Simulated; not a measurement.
# How the conductance of Rh/BeO/Rh changes with thickness, part 6 of 6

Wanted: T(E), the conductance and its decay constant for Rh/BeO/Rh. Both electrodes are Rh fcc(111); the barrier is BeO wurtzite(0001) (whole bilayers). In the first transport cell, after relaxation, the nearest pair of electrode and barrier is Rh–O at 2.14 Å, along the normal, at the lower face and Rh–Be at 2.49 Å, along the normal, at the upper one. All share a net of side 2.709 Å, which strains the lower electrode by +0.0 % and the barrier by +0.0 %, against typed lattice constants near PBE's. The first steps treat the bulk electrodes alone.

PBE DFT, plane waves, PAW files (the session's first sound run).

So far. Step 7 (Conductance, atomic planes in the barrier 12, gap …): G = 1.5e9 S/m² (1/G = 665 Ω µm²), 0.011 times the step before of this kind. Apart from band edges and resonances, the largest error estimate is 34 %, from the mesh across the current. For edges and narrow resonances that could lie between the energies solved the program puts 41 %, while dropping every other energy moves G by 0.4 %.

### 10. A check of the settings, 24 atoms: output.transmission.kmesh = [27, 27] (continued)

Level of this step: PBE DFT, plane waves, PAW files; ballistic transmission by layer matching between semi-infinite leads; changed: output.transmission.kmesh = [27, 27].

Open channels of the lower lead over k1 and k2. At 0.0000 eV from the Fermi level.

Ten even steps from '_' (0.00) to '@' (3.00):
```
@@******------------******@@@@**------------------**@@
**@@******----------******@@****--------------------**
******@@**------------**@@******----__----------__----
****@@@@@@@@**@@@@@@**@@@@@@@@****------**----**------
--****@@********----********@@****----------@@--------
------@@**********************@@----------------------
------****************************------------**------
------@@**************************@@------------------
------@@--************************--@@----------__----
------@@--**************************--@@--------------
****--************************************--****------
******@@**********************************@@**********
****@@@@************************************@@@@****@@
@@@@**@@******************@@******************@@**@@@@
@@****@@@@************************************@@@@****
**********@@**********************************@@******
------****--************************************--****
--------------@@--**************************--@@------
----__----------@@--************************--@@------
------------------@@**************************@@------
------**------------****************************------
----------------------@@**********************@@------
--------@@----------****@@********----********@@****--
------**----**------****@@@@@@@@**@@@@@@**@@@@@@@@****
----__----------__----******@@**------------**@@******
**--------------------****@@******----------******@@**
@@**------------------**@@@@******------------******@@
```
Columns: k1 (b1) from -0.481 to 0.481; rows upwards: k2 (b2) from -0.481 to 0.481.

Projected DOS an atom over height of the atomic layer and energy from the Fermi level. Layers: Rh Rh Rh Rh Rh Rh Rh Rh O Be O Be O Be O Be Rh Rh Rh Rh Rh Rh Rh Rh; projections on atoms miss part of the total, and the computed bands can run out at the top of the range; a column is the mean of 2 neighbouring layers, the last of those left over.

Ten even steps from '_' (0.00 states/eV) to '@' (2.16 states/eV), each cell a mean:
```
________________________
________________________
________________________
________________________
..______________________
..______________..____..
......__________..____..
........________........
==++++**________==++++==
@@%%%%##________##%%%%@@
##++++**________**++++##
##++****________%%****##
######**________########
##++++**________##++++##
@@####%%________@@####@@
@@@@@@%%________@@@@@@@@
********..::____********
++****++--==::..++****++
**++++++--====::**++++**
%%####%%::::----%%######
++%%%%##::::::--++%%%%++
..------..::..::..----..
```
Columns: height of the atomic layer (Å) from 8.11 to 48.5 (not evenly spaced); rows upwards: energy from the Fermi level (eV) from -6 to 5.

The transmission at the Fermi level, both spins, is 1.7e-4 against 2.3e-4 in the twin: a change of -26 %.

### 11. A check of the settings, 20 atoms

This step: PBE DFT, plane waves, PAW files; ballistic transmission by layer matching between semi-infinite leads; changed: output.transmission.leads = [[0, 23]].

System of this step: Rh/BeO/Rh. The cell holds 20 atoms: 16 Rh, 2 O and 2 Be. Its edges and angles: a = 2.709 Å, b = 2.709 Å, c = 52.241 Å, α = 90.0°, β = 90.0°, γ = 120.0°. Regions: left electrode, 8 atoms (8 Rh); barrier, 4 atoms (2 O and 2 Be); right electrode, 8 atoms (8 Rh). Vacuum lies along c.

This run repeats an earlier one, its twin (the conductance run, 4 atomic planes between the electrodes), with one setting changed (output.transmission.leads; files written aside). The setting was drawn as a possible misstep, on purpose. Where the input is shown as a difference, that is against the step before, not the twin.

File input.yaml:

```yaml
crystal:
  lattice:
    - [2.709, 0.0, 0.0]
    - [-1.3545, 2.3460628189, 0.0]
    - [0.0, 0.0, 52.2406328234]
  atoms:
    - { symbol: Rh, position: [0.66666667, 0.33333333, 0.133995314] }
    - { symbol: Rh, position: [0.0, 0.0, 0.1763555218] }
    - { symbol: Rh, position: [0.33333333, 0.66666667, 0.2187157295] }
    - { symbol: Rh, position: [0.66666667, 0.33333333, 0.2610759373] }
    - { symbol: Rh, position: [0.0, 0.0, 0.303436145] }
    - { symbol: Rh, position: [0.33333333, 0.66666667, 0.3457963528] }
    - { symbol: Rh, position: [0.66666667, 0.33333333, 0.3881565605] }
    - { symbol: Rh, position: [0.0, 0.0, 0.4296343571] }
    - { symbol: O, position: [0.0, 0.0, 0.4706627403] }
    - { symbol: Be, position: [0.33333333, 0.66666667, 0.4795905251] }
    - { symbol: O, position: [0.33333333, 0.66666667, 0.5122940115] }
    - { symbol: Be, position: [0.0, 0.0, 0.5219836559] }
    - { symbol: Rh, position: [0.0, 0.0, 0.5696065288] }
    - { symbol: Rh, position: [0.33333333, 0.66666667, 0.6118434395] }
    - { symbol: Rh, position: [0.66666667, 0.33333333, 0.6542036472] }
    - { symbol: Rh, position: [0.0, 0.0, 0.696563855] }
    - { symbol: Rh, position: [0.33333333, 0.66666667, 0.7389240627] }
    - { symbol: Rh, position: [0.66666667, 0.33333333, 0.7812842705] }
    - { symbol: Rh, position: [0.0, 0.0, 0.8236444782] }
    - { symbol: Rh, position: [0.33333333, 0.66666667, 0.866004686] }
kpoints:
  mp_grid: { grid: [12, 12, 1] }
scf:
  occupations: { method: fermi_dirac, width: 0.1 }
  max_iter: 150
hamiltonian:
  xc: pbe
output:
  transmission:
    kmesh: [36, 36]
    e_range: [-0.26, 0.27]
    de: 0.0375
    leads: [[0, 23]]
```

The run is started by

```bash
> dft run input.yaml --threads 4 --pin off --max-ram 10240MiB --backend cpu --events-out ev --progress --plain --runs-dir out
```

Numbers of over 12 decimals in the logs are rounded to 6 here.

Log:

```text
Error: inconsistent input (output.transmission.leads, crystal): the lead [0, 23] names a site that the cell does not have: it has 20, counted from 0.
List the leads and leave barriers out. Name each by two sites of one ion a step apart, counted from 0. A search, which can't tell a lead from a barrier or a film with its gap, finds:
  [2, 3]  Rh1, period 2.2129 Å from a height of 11.84 Å
  [15, 16]  Rh1, period 2.2129 Å from a height of 35.99 Å
```

It took 0.04 s on 4 threads of Arm Neoverse V1, shared host; peak memory 0.078 GiB.

The input was rejected at the start.

The program's message: “Error: inconsistent input (output.transmission.leads, crystal): the lead [0, 23] names a site that the cell does not have: it has 20, counted from 0.”

The change that led to it: output.transmission.leads = [[0, 23]].

### 12. Outcome

```yaml
1_g_at_7p31_a_gap: 0.0495 Ω um²
1_g_at_16p1_a_gap: 665 Ω um²
decay_constant_beta: 1.08 Å⁻¹
```

In words: A fit of ln G against d gives β = 1.1 Å⁻¹, and step by step the slopes are 1.12 and 1.03 Å⁻¹. They agree within a fifth, so G falls as one exponential, by a factor of ten every 2.1 Å. At the Fermi level the layers of the barrier in the wide-window run (8 planes) hold from 9.5e-5 to 0.12 states an eV and atom. A semilocal functional narrows gaps, which tends to make the decay too slow. For band edges and narrow resonances between the energies solved the program's estimate reaches 92 %, so such features can't be ruled out. The program's largest other error estimate on these conductances is 83 %, from the leads' potential steps, in the run that gave 1.4e11 S/m². No spin-orbit coupling, phonons, disorder or image charges enter; the interfaces are ordered, one cell wide and lattice-matched by strain. Semilocal gaps are too small, which can bring a band edge of the barrier nearer to the Fermi level than it is.

[Logs are printed without paths, hosts, clocks, repeated set-up lines and the standing remarks that a program may print on its own settings, such as how far it seeks lower states.]

[Hosts, paths, dates, database ids (printed as entryN), source tags and the programs' standing remarks are cut or masked in the printed files.]
